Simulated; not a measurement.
# Cs on Ir(110): change of the work function, part 3 of 4

How does Cs on the hollow site change the work function of Ir(110) as the layer fills?

Plane-wave DFT, PBE, built-in PAW (the session's first sound run).

So far, work function, upper face (eV): step 2 (the clean slab) 4.93; step 3 (21 atoms, coverage 0.25 ML, cell 2x2) 1.81.

## Step 4: The covered slab, coverage 0.5 ML

System of this step: Cs/Ir(110). The cell holds 22 atoms: 20 Ir and 2 Cs. Its edges and angles: a = 7.680 Å, b = 5.431 Å, c = 26.596 Å, α = 90.0°, β = 90.0°, γ = 90.0°. Vacuum lies along c.

Another coverage, to see how the dipoles act on each other as their distance changes.

Contents of input.yaml:

```yaml
crystal:
  lattice:
    - [7.68, 0.0, 0.0]
    - [0.0, 5.4305800796, 0.0]
    - [0.0, 0.0, 26.5957580096]
  atoms:
    - { symbol: Ir, position: [0.0, 0.0, 0.3383998304] }
    - { symbol: Ir, position: [0.25, 0.25, 0.3894472575] }
    - { symbol: Ir, position: [0.0, 0.0, 0.4383435364] }
    - { symbol: Ir, position: [0.25, 0.25, 0.4949041268] }
    - { symbol: Ir, position: [0.0, 0.0, 0.5379642145] }
    - { symbol: Ir, position: [0.0, 0.5, 0.3383998304] }
    - { symbol: Ir, position: [0.25, 0.75, 0.3894472575] }
    - { symbol: Ir, position: [0.0, 0.5, 0.4383435364] }
    - { symbol: Ir, position: [0.25, 0.75, 0.4949041268] }
    - { symbol: Ir, position: [0.0, 0.5, 0.5379642145] }
    - { symbol: Ir, position: [0.5, 0.0, 0.3383998304] }
    - { symbol: Ir, position: [0.75, 0.25, 0.3894472575] }
    - { symbol: Ir, position: [0.5, 0.0, 0.4383435364] }
    - { symbol: Ir, position: [0.75, 0.25, 0.4949041268] }
    - { symbol: Ir, position: [0.5, 0.0, 0.5379642145] }
    - { symbol: Ir, position: [0.5, 0.5, 0.3383998304] }
    - { symbol: Ir, position: [0.75, 0.75, 0.3894472575] }
    - { symbol: Ir, position: [0.5, 0.5, 0.4383435364] }
    - { symbol: Ir, position: [0.75, 0.75, 0.4949041268] }
    - { symbol: Ir, position: [0.5, 0.5, 0.5379642145] }
    - { symbol: Cs, position: [0.25, 0.25, 0.6616001696] }
    - { symbol: Cs, position: [0.75, 0.75, 0.6616001696] }
kpoints:
  mp_grid: { grid: [4, 6, 1] }
hamiltonian:
  xc: pbe
scf:
  occupations: { method: fermi_dirac, width: 0.1 }
  convergence: { dr2_threshold: 1.0e-08 }
efield:
  axis: 3
  dipole_correction: true
  ramp_position: 0.97
  ramp_width: 0.06
relax:
  f_tol: 0.02
  max_steps: 60
  constraints: [{ sites: [0, 1, 5, 6, 10, 11, 15, 16] }]
output:
  bader: true
  dos: { projected: true, e_range: [-8, 4] }
  write_potential: true
  write_density: true
  volumetric_format: npy
```

Run with:

```sh
dft run input.yaml --threads 4 --pin off --max-ram 12288MiB --backend cpu --events-out ev --progress --plain --runs-dir out
```

Numbers of over 12 decimals in the logs are rounded to 6 here.

What it wrote:

```text
[...]
Crystal: 22 atoms, lattice volume = 1109.225 Å³
Basis set: ecut = 420 eV, 21635 PW (Γ), exchange–correlation on 108×80×360 points (8 copies of the dense FFT grid, shifted against one another)
Bands: 215, of which v1, the nominal top of the filled ones, is band 179 counted from 1 (178 counted from 0)
Symmetry: 8 space group operations
[...]
k-points: 12 of 24
[...]
SCF iter   1: F=—  HF=-250035.062075 eV  |F-HF|=—  |Δ(HF+E_count)|=         —  Δρ=5.26e-3  dr2=1.19e0  ethr=1.77e-3  p=0.566 e·Å  D=9.23e-2 V/Å  ΔV_dip=-2.45 eV  dr2_dipole=7.30e-1  V_vac-E_F(+/−)=2.27/4.73 eV  ⟨swp⟩=9.1  Hψ=11530  notcnv=0  defer=8
[...]
SCF iter  11: F=-250035.055880 eV  HF=-250035.055880 eV  |F-HF|=7.57e-10  |Δ(HF+E_count)|=   4.98e-9  Δρ=3.25e-7  dr2=2.68e-9  ethr=2.79e-12  p=0.677 e·Å  D=1.10e-1 V/Å  ΔV_dip=-2.94 eV  dr2_dipole=1.59e-10  V_vac-E_F(+/−)=2.04/4.98 eV  ⟨swp⟩=15.2  Hψ=18113  notcnv=0
SCF 1 converged in 11 iterations: F = -250035.055880 eV  dr2 = 2.68e-9
[...]
relax step   1: F+E_penalty+E_count = -250035.05588028 eV  Δ(F+E_penalty+E_count) = +0.000e0 eV  max|allowed force component| = 6.608e-1 eV/Å  Δτ_max = 0.0000 Å  (11 SCF iters, accepted)
[...]
SCF iter  10: F=-250035.262217 eV  HF=-250035.262217 eV  |F-HF|=6.87e-9  |Δ(HF+E_count)|=   2.05e-8  Δρ=3.87e-7  dr2=8.45e-9  ethr=1.00e-12  p=0.702 e·Å  D=1.15e-1 V/Å  ΔV_dip=-3.05 eV  dr2_dipole=1.35e-9  V_vac-E_F(+/−)=1.93/4.98 eV  ⟨swp⟩=9.3  Hψ=16245  notcnv=0
SCF 2 converged in 10 iterations: F = -250035.262217 eV  dr2 = 8.45e-9
[...]
relax step   2: F+E_penalty+E_count = -250035.26221714 eV  Δ(F+E_penalty+E_count) = -2.063e-1 eV  max|allowed force component| = 5.900e-1 eV/Å  Δτ_max = 0.1041 Å  (10 SCF iters, accepted)
[...]
SCF iter  10: F=-250035.458821 eV  HF=-250035.458821 eV  |F-HF|=3.26e-9  |Δ(HF+E_count)|=  4.66e-10  Δρ=1.85e-7  dr2=1.17e-9  ethr=2.77e-12  p=0.736 e·Å  D=1.20e-1 V/Å  ΔV_dip=-3.19 eV  dr2_dipole=7.16e-10  V_vac-E_F(+/−)=1.80/4.99 eV  ⟨swp⟩=8.4  Hψ=15309  notcnv=0
SCF 3 converged in 10 iterations: F = -250035.458821 eV  dr2 = 1.17e-9
relax step   3: F+E_penalty+E_count = -250035.45882094 eV  Δ(F+E_penalty+E_count) = -1.966e-1 eV  max|allowed force component| = 4.047e-1 eV/Å  Δτ_max = 0.1911 Å  (10 SCF iters, accepted)
[...]
relax step   4: F+E_penalty+E_count = -250035.56576817 eV  Δ(F+E_penalty+E_count) = -1.069e-1 eV  max|allowed force component| = 1.033e-1 eV/Å  Δτ_max = 0.1951 Å  (10 SCF iters, accepted)
[...]
relax step   5: F+E_penalty+E_count = -250035.57664429 eV  Δ(F+E_penalty+E_count) = -1.088e-2 eV  max|allowed force component| = 3.232e-2 eV/Å  Δτ_max = 0.0596 Å  (9 SCF iters, accepted)
SCF iter   1: F=—  HF=-250035.577381 eV  |F-HF|=—  |Δ(HF+E_count)|=         —  Δρ=2.72e-4  dr2=5.15e-3  ethr=1.85e-6  p=0.768 e·Å  D=1.25e-1 V/Å  ΔV_dip=-3.33 eV  dr2_dipole=1.19e-3  V_vac-E_F(+/−)=1.65/4.98 eV  ⟨swp⟩=2.8  Hψ=4893  notcnv=0  defer=27
[...]
SCF iter   7: F=-250035.577060 eV  HF=-250035.577060 eV  |F-HF|=8.18e-9  |Δ(HF+E_count)|=   4.87e-8  Δρ=4.82e-7  dr2=5.92e-9  ethr=2.79e-12  p=0.769 e·Å  D=1.26e-1 V/Å  ΔV_dip=-3.34 eV  dr2_dipole=8.99e-12  V_vac-E_F(+/−)=1.64/4.98 eV  ⟨swp⟩=13.0  Hψ=18397  notcnv=0
SCF 6 converged in 7 iterations: F = -250035.577060 eV  dr2 = 5.92e-9
relax step   6: F+E_penalty+E_count = -250035.57705962 eV  Δ(F+E_penalty+E_count) = -4.153e-4 eV  max|allowed force component| = 1.784e-2 eV/Å  Δτ_max = 0.0117 Å  (7 SCF iters, accepted)
[...]
SCF converged after 7 iterations
Free energy (F): -250035.577060 eV
[...]
Internal energy: -250034.565073 eV  (E = F + TS)
E sigma→0 (E₀):  -250035.071066 eV
Entropy (-TS):   -1.011987 eV (-45.999 meV/atom)
Fermi energy:    4.978435 eV
Dipole field:    D = 0.125508 V/Å  (p = 0.769360 e·Å, saw-weighted, corrected)
Work function:   Φ+ = 1.6384 eV   Φ− = 4.9765 eV
[...]
--- Forces (eV/Å), atoms counted from 1 ---
  atom   1  Ir     0.00000000     0.00000000     1.10206065
  atom   2  Ir     0.00000000     0.00000000    -1.13179718
  atom   3  Ir     0.00000000     0.00000000     0.00418652
  atom   4  Ir     0.00000000     0.00000000    -0.01783797
  atom   5  Ir     0.00000000     0.00000000    -0.00763074
  atom   6  Ir     0.00000000    -0.00000000     1.10206065
  atom   7  Ir    -0.00000000     0.00000000    -1.06667691
  atom   8  Ir     0.00000000    -0.00000000     0.00418652
  atom   9  Ir     0.00000000    -0.00000000     0.01155009
  atom  10  Ir     0.00000000     0.00000000    -0.00763074
  atom  11  Ir    -0.00000000    -0.00000000     1.10206065
  atom  12  Ir     0.00000000     0.00000000    -1.06667691
  atom  13  Ir     0.00000000     0.00000000     0.00418652
  atom  14  Ir     0.00000000    -0.00000000     0.01155009
  atom  15  Ir     0.00000000     0.00000000    -0.00763074
  atom  16  Ir     0.00000000     0.00000000     1.10206065
  atom  17  Ir     0.00000000     0.00000000    -1.13179718
  atom  18  Ir     0.00000000    -0.00000000     0.00418652
  atom  19  Ir    -0.00000000     0.00000000    -0.01783797
  atom  20  Ir    -0.00000000    -0.00000000    -0.00763074
  atom  21  Cs     0.00000000     0.00000000     0.00751449
  atom  22  Cs     0.00000000     0.00000000     0.00751449
  max |Σ_I F_I| component: 2.93e-5 eV/Å
--- Band table (eV; the first three rows and the last of 12) ---
  k-point 0: bands = [... 175 lower, 5.0510, 5.1135, 5.1904, 5.2017, 5.3588, 5.4552, 5.5433, 5.5875, ... 32 higher]
  k-point 1: bands = [... 175 lower, 4.8980, 4.9013, 4.9046, 5.0237, 5.1525, 5.1676, 5.2288, 5.2375, ... 32 higher]
  k-point 2: bands = [... 175 lower, 4.6333, 4.6554, 4.6650, 4.7144, 4.9001, 4.9667, 4.9735, 4.9830, ... 32 higher]
  k-point 11: bands = [... 175 lower, 4.2085, 4.8401, 4.8401, 4.8444, 4.8444, 4.8938, 4.8938, 4.8949, ... 32 higher]
--- Relaxed structure (6 steps of the walk, 6 accepted, 0 SCFs on fresh bases) ---
  F+E_penalty+E_count = -250035.57705962 eV   max|allowed force component| = 1.784e-2 eV/Å
  atoms:
    - { symbol: Ir, position: [0.0, 0.0, 0.338400] }
    - { symbol: Ir, position: [0.25, 0.25, 0.389447] }
    - { symbol: Ir, position: [0, 0, 0.437961] }
    - { symbol: Ir, position: [0.25, 0.25, 0.494781] }
    - { symbol: Ir, position: [0, 0, 0.539125] }
    - { symbol: Ir, position: [0.0, 0.5, 0.338400] }
    - { symbol: Ir, position: [0.25, 0.750000, 0.389447] }
    - { symbol: Ir, position: [0, 0.5, 0.437961] }
    - { symbol: Ir, position: [0.25, 0.750000, 0.496204] }
    - { symbol: Ir, position: [0, 0.5, 0.539125] }
    - { symbol: Ir, position: [0.5, 0.0, 0.338400] }
    - { symbol: Ir, position: [0.75, 0.25, 0.389447] }
    - { symbol: Ir, position: [0.5, 0, 0.437961] }
    - { symbol: Ir, position: [0.75, 0.25, 0.496204] }
    - { symbol: Ir, position: [0.5, 0.0, 0.539125] }
    - { symbol: Ir, position: [0.5, 0.5, 0.338400] }
    - { symbol: Ir, position: [0.75, 0.750000, 0.389447] }
    - { symbol: Ir, position: [0.5, 0.5, 0.437961] }
    - { symbol: Ir, position: [0.75, 0.750000, 0.494781] }
    - { symbol: Ir, position: [0.5, 0.5, 0.539125] }
    - { symbol: Cs, position: [0.25, 0.25, 0.640487] }
    - { symbol: Cs, position: [0.75, 0.750000, 0.640487] }
--- Bader charges: 22 sites ---
  site symbol  charge [e]  shift [e]
     0     Ir     -0.0642     0.0001
     1     Ir      0.0493     0.0001
     2     Ir      0.0203     0.0001
     3     Ir     -0.0063     0.0001
     4     Ir     -0.2801     0.0002
     5     Ir     -0.0643     0.0001
     6     Ir      0.0562     0.0001
     7     Ir      0.0203     0.0001
     8     Ir      0.0026     0.0001
     9     Ir     -0.2802     0.0002
    10     Ir     -0.0643     0.0001
    11     Ir      0.0562     0.0001
    12     Ir      0.0203     0.0001
    13     Ir      0.0025     0.0001
    14     Ir     -0.2802     0.0002
    15     Ir     -0.0642     0.0001
    16     Ir      0.0493     0.0001
    17     Ir      0.0203     0.0001
    18     Ir     -0.0062     0.0001
    19     Ir     -0.2801     0.0002
    20     Cs      0.5465     0.0000
    21     Cs      0.5465     0.0000
  estimated error of the sums over rays = 8.5e-4 e
```

Run time: 9.8 min. Hardware: 4 threads of Arm Neoverse V2, shared host; peak memory 5.8 GiB.

Relaxation path:

| step | energy less that of the first step (eV) | largest force component (eV/Å) |
| --- | --- | --- |
| 1 | 0.0000 | 0.6609 |
| 2 | -0.2063 | 0.5900 |
| 3 | -0.4029 | 0.4047 |
| 4 | -0.5099 | 0.1033 |
| 5 | -0.5208 | 0.0323 |
| 6 | -0.5212 | 0.0178 |

Forces are held to the 8 operations that the run works with; a distortion that breaks them can't arise in this run.

The atoms that moved most (Å):

| atom | dx | dy | dz | length |
| --- | --- | --- | --- | --- |
| Cs21 | 0.000 | 0.000 | -0.562 | 0.562 |
| Cs22 | 0.000 | 0.000 | -0.562 | 0.562 |
| Ir14 | 0.000 | 0.000 | 0.035 | 0.035 |
| Ir9 | 0.000 | 0.000 | 0.035 | 0.035 |
| Ir10 | 0.000 | 0.000 | 0.031 | 0.031 |
| Ir20 | 0.000 | 0.000 | 0.031 | 0.031 |
| Ir5 | 0.000 | 0.000 | 0.031 | 0.031 |
| Ir15 | 0.000 | 0.000 | 0.031 | 0.031 |

This step gave:

* energy at zero smearing: -250035.0711 eV
* work function, upper face: 1.638 eV
* work function, lower face: 4.976 eV
* dipole along the normal: 0.7694 e·Å
* step between the vacuum levels: -3.338 eV

Running mean over 1.358 Å of the planar mean; the ramp of the sawtooth is left out. Electron's electrostatic potential energy less the Fermi level against z:

z (Å), electron's electrostatic potential energy less the Fermi level (eV) and a bar from the least value:
```
        4        5.0 ##############################
        5        5.0 ##############################
        6        4.9 ##############################
        7        4.6 #############################
        8       -0.4 ######################
        9      -11.2 ######
       10      -13.3 ##
       11      -14.2 #
       12      -12.0 ####
       13      -13.1 ###
       14      -14.8 
       15       -5.1 ###############
       16        0.0 ######################
       17       -3.9 #################
       18       -1.6 ####################
       19        1.0 ########################
       20        1.5 #########################
       21        1.6 #########################
       22        1.6 #########################
       23        1.6 #########################
```

The density of states has structure finer than the step of the table below, so its rows give means over 0.25 eV, whole bins alone (the curve runs from -8 to 1.98 eV). Peaks (eV: height): -3.370: 38.0, -3.280: 41.7, -3.070: 47.7, -2.950: 44.8, -2.860: 39.5, -0.060: 41.8, 0.450: 40.4.

Density of states against energy, zero at the Fermi level; means over each step:

| energy (eV) | density of states (states/eV a cell) |
| --- | --- |
| -7.75 | 5.11 |
| -7.50 | 7.61 |
| -7.25 | 8.41 |
| -7.00 | 18.0 |
| -6.75 | 13.0 |
| -6.50 | 17.1 |
| -6.25 | 21.9 |
| -6.00 | 24.0 |
| -5.75 | 18.2 |
| -5.50 | 21.0 |
| -5.25 | 18.5 |
| -5.00 | 15.6 |
| -4.75 | 32.2 |
| -4.50 | 25.4 |
| -4.25 | 23.1 |
| -4.00 | 23.9 |
| -3.75 | 23.8 |
| -3.50 | 29.9 |
| -3.25 | 31.6 |
| -3.00 | 37.1 |
| -2.75 | 27.5 |
| -2.50 | 23.0 |
| -2.25 | 20.1 |
| -2.00 | 24.0 |
| -1.75 | 28.0 |
| -1.50 | 28.1 |
| -1.25 | 28.0 |
| -1.00 | 23.0 |
| -0.75 | 25.3 |
| -0.50 | 26.4 |
| -0.25 | 26.9 |
| 0.00 | 33.2 |
| 0.25 | 26.1 |
| 0.50 | 31.9 |
| 0.75 | 26.4 |
| 1.00 | 28.0 |
| 1.25 | 15.7 |
| 1.50 | 15.8 |
| 1.75 | 10.7 |

Projected DOS per atom over height of the atomic layer and energy from the Fermi level. Layers: Ir4 Ir4 Ir4 Ir4 Ir4 Cs2 from below.

Values in states/eV, 22 rows by 6 columns, each cell a mean:
```
0.23 0.31 0.24 0.39 0.29 0.32
0.46 0.66 0.61 0.77 0.61 0.66
1.25 1.27 1.40 1.22 1.09 0.59
1.77 1.24 1.26 1.06 1.56 0.50
1.84 1.36 1.07 1.33 1.62 0.36
1.58 1.07 0.83 1.09 1.47 0.24
1.57 1.01 1.17 1.00 1.10 0.16
1.80 1.05 1.20 1.07 1.41 0.21
1.89 0.79 1.04 0.87 1.74 0.09
1.29 0.73 0.62 0.86 1.45 0.07
1.88 1.28 1.16 1.51 1.63 0.05
1.80 1.57 1.85 1.29 1.63 0.04
1.18 1.17 1.13 1.23 1.26 0.02
1.10 1.32 0.93 1.23 1.24 0.02
1.27 1.67 1.14 1.55 1.38 0.03
0.60 0.96 0.75 1.05 1.06 0.03
0.68 1.24 1.03 1.29 0.86 0.03
0.60 1.32 1.44 1.31 0.75 0.02
0.39 1.05 1.56 1.08 0.60 0.02
0.32 0.98 1.32 0.86 0.36 0.01
0.20 0.54 0.61 0.53 0.25 0.03
0.12 0.30 0.30 0.31 0.16 0.04
```
Columns: height of the atomic layer (Å) from 9 to 17.0 (not evenly spaced); rows upwards: energy from the Fermi level (eV) from -7.96 to 1.95.

The relaxation took 6 steps and lowered the energy by 0.52 eV; the largest force on the free atoms ends at 0.018 eV/Å.

The covered face has 1.64 eV, -3.29 eV against the clean one; the bare back face has moved by +0.12 eV, a measure of how thin the slab is.

## Step 5: Work function against coverage

This step: plane-wave DFT, PBE, built-in PAW; work function against coverage.

The runs are now put side by side.

This step gave:

| Property | Result |
| --- | --- |
| work function of the clean face | 4.928 eV |
| largest change of the work function | -3.290 eV |

The work function of the covered face by coverage:

| coverage (adsorbates/nm²) | work function of the covered face (eV) |
| --- | --- |
| 0.00 | 4.93 |
| 2.40 | 1.81 |
| 4.80 | 1.64 |

The dipole per adsorbate comes from the change of the cell's dipole. Coverage, by row:

| coverage (1/nm²) | coverage (ML) | work function (eV) | change (eV) | dipole per adsorbate, positive end outwards (debye) | mean height of the added atoms over the highest substrate atom (Å) |
| --- | --- | --- | --- | --- | --- |
| 2.398 | 0.25 | 1.806 | -3.123 | 3.541 | 2.718 |
| 4.795 | 0.5 | 1.638 | -3.29 | 1.887 | 2.696 |

## Step 6: The 0.25 ML cell at another level of theory, cutoff 500 eV, functional r2SCAN

This step: plane-wave DFT, r2SCAN, built-in PAW.

System of this step: Cs/Ir(110). The cell holds 21 atoms: 20 Ir and 1 Cs. Cell: a = 7.680 Å, b = 5.431 Å, c = 26.596 Å, α = 90.0°, β = 90.0°, γ = 90.0°. Vacuum lies along c.

The geometry is kept and the functional is r2SCAN; other changes against the main runs: cutoff 420 → 500.

Contents of input.yaml:

```yaml
crystal:
  lattice:
    - [7.68, 0.0, 0.0]
    - [0.0, 5.4305800796, 0.0]
    - [0.0, 0.0, 26.5957580096]
  atoms:
    - { symbol: Ir, position: [0.0, 0.0, 0.3383998304] }
    - { symbol: Ir, position: [0.25, 0.25, 0.3894472575] }
    - { symbol: Ir, position: [0.0012784294, 0.0001196949, 0.4379332158] }
    - { symbol: Ir, position: [0.25, 0.25, 0.496515819] }
    - { symbol: Ir, position: [-0.0037562633, -0.001063519, 0.5386376095] }
    - { symbol: Ir, position: [0.0, 0.5, 0.3383998304] }
    - { symbol: Ir, position: [0.25, 0.75, 0.3894472575] }
    - { symbol: Ir, position: [0.0012784294, 0.4998803051, 0.4379332158] }
    - { symbol: Ir, position: [0.25, 0.75, 0.4978223209] }
    - { symbol: Ir, position: [-0.0037562633, 0.501063519, 0.5386376095] }
    - { symbol: Ir, position: [0.5, 0.0, 0.3383998304] }
    - { symbol: Ir, position: [0.75, 0.25, 0.3894472575] }
    - { symbol: Ir, position: [0.4987215706, 0.0001196949, 0.4379332158] }
    - { symbol: Ir, position: [0.75, 0.25, 0.4944974338] }
    - { symbol: Ir, position: [0.5037562633, -0.001063519, 0.5386376095] }
    - { symbol: Ir, position: [0.5, 0.5, 0.3383998304] }
    - { symbol: Ir, position: [0.75, 0.75, 0.3894472575] }
    - { symbol: Ir, position: [0.4987215706, 0.4998803051, 0.4379332158] }
    - { symbol: Ir, position: [0.75, 0.75, 0.4935283547] }
    - { symbol: Ir, position: [0.5037562633, 0.501063519, 0.5386376095] }
    - { symbol: Cs, position: [0.25, 0.25, 0.6408256892] }
kpoints:
  mp_grid: { grid: [4, 6, 1] }
hamiltonian:
  xc: r2scan
scf:
  occupations: { method: fermi_dirac, width: 0.1 }
  convergence: { dr2_threshold: 1.0e-08 }
efield:
  axis: 3
  dipole_correction: true
  ramp_position: 0.97
  ramp_width: 0.06
output:
  write_potential: true
  write_density: true
  volumetric_format: npy
```

What it wrote:

```text
[...]
Crystal: 21 atoms, lattice volume = 1109.225 Å³
Basis set: ecut = 500 eV, 28087 PW (Γ), exchange–correlation on 240×160×800 points (64 copies of the dense FFT grid, shifted against one another)
Bands: 210, of which v1, the nominal top of the filled ones, is band 175 counted from 1 (174 counted from 0)
Symmetry: 4 space group operations
[...]
k-points: 12 of 24
[...]
SCF iter   1: F=—  HF=-244645.515953 eV  |F-HF|=—  |Δ(HF+E_count)|=         —  Δρ=8.79e-3  dr2=6.27e0  dr2_τ=7.23e-1  ethr=1.77e-3  p=0.662 e·Å  D=1.08e-1 V/Å  ΔV_dip=-2.87 eV  dr2_dipole=1.89e0  V_vac-E_F(+/−)=2.10/4.97 eV  ⟨swp⟩=8.5  Hψ=11324  notcnv=0  defer=33
[...]
SCF iter  12: F=-244645.925800 eV  HF=-244645.925800 eV  |F-HF|=7.28e-10  |Δ(HF+E_count)|=   2.74e-9  Δρ=2.12e-7  dr2=1.69e-9  dr2_τ=9.83e-11  ethr=2.87e-12  p=0.764 e·Å  D=1.25e-1 V/Å  ΔV_dip=-3.32 eV  dr2_dipole=5.84e-11  V_vac-E_F(+/−)=1.58/4.89 eV  ⟨swp⟩=17.8  Hψ=7976  notcnv=0
SCF 1 converged in 12 iterations: F = -244645.925800 eV  dr2 = 1.69e-9
[...]
SCF converged after 12 iterations
Free energy (F): -244645.925800 eV
[...]
Internal energy: -244644.953934 eV  (E = F + TS)
E sigma→0 (E₀):  -244645.439867 eV
Entropy (-TS):   -0.971867 eV (-46.279 meV/atom)
Fermi energy:    4.461431 eV
Dipole field:    D = 0.124660 V/Å  (p = 0.764164 e·Å, saw-weighted, corrected)
Work function:   Φ+ = 1.5775 eV   Φ− = 4.8930 eV
[...]
--- Band table (eV; the first three rows and the last of 12) ---
  k-point 0: bands = [... 171 lower, 4.5096, 4.6574, 4.7397, 4.7625, 5.0283, 5.0388, 5.1224, 5.2251, ... 31 higher]
  k-point 1: bands = [... 171 lower, 4.3965, 4.3991, 4.4525, 4.5461, 4.6544, 4.6995, 4.7229, 4.8679, ... 31 higher]
  k-point 2: bands = [... 171 lower, 4.1019, 4.1274, 4.2059, 4.2575, 4.3804, 4.4312, 4.5260, 4.5736, ... 31 higher]
  k-point 11: bands = [... 171 lower, 3.6939, 4.3080, 4.3184, 4.3188, 4.3410, 4.3644, 4.3822, 4.3860, ... 31 higher]
```

Elapsed: 3.8 min, on 4 threads; peak memory 8.3 GiB.

Numbers from this step:

```yaml
energy_at_zero_smearing: -244645.4399 eV
work_function_upper_face: 1.578 eV
work_function_lower_face: 4.893 eV
dipole_along_the_normal: 0.7642 e·Å
step_between_the_vacuum_levels: -3.315 eV
```

The work function comes to 1.58 eV, -0.23 eV from the first level.

[end of part 3 of 4]

[Logs are printed without paths, hosts, clocks, repeated set-up lines and the standing remarks that a program may print on its own settings, such as how far it seeks lower states.]

[Hosts, paths, dates, database ids (printed as entryN), source tags and the programs' standing remarks are cut or masked in the printed files.]

[Maps of the electrostatic potential energy from the program leave out the sawtooth potential of an applied field or a dipole correction, so their vacuum need not be flat; planar profiles and work functions include it.]

[The density of states shown here was stored with 400 of the rows of the run's finer table, so its peaks can read low, often by over a quarter, or be missed, and its means over a window can be off by a tenth or more.]
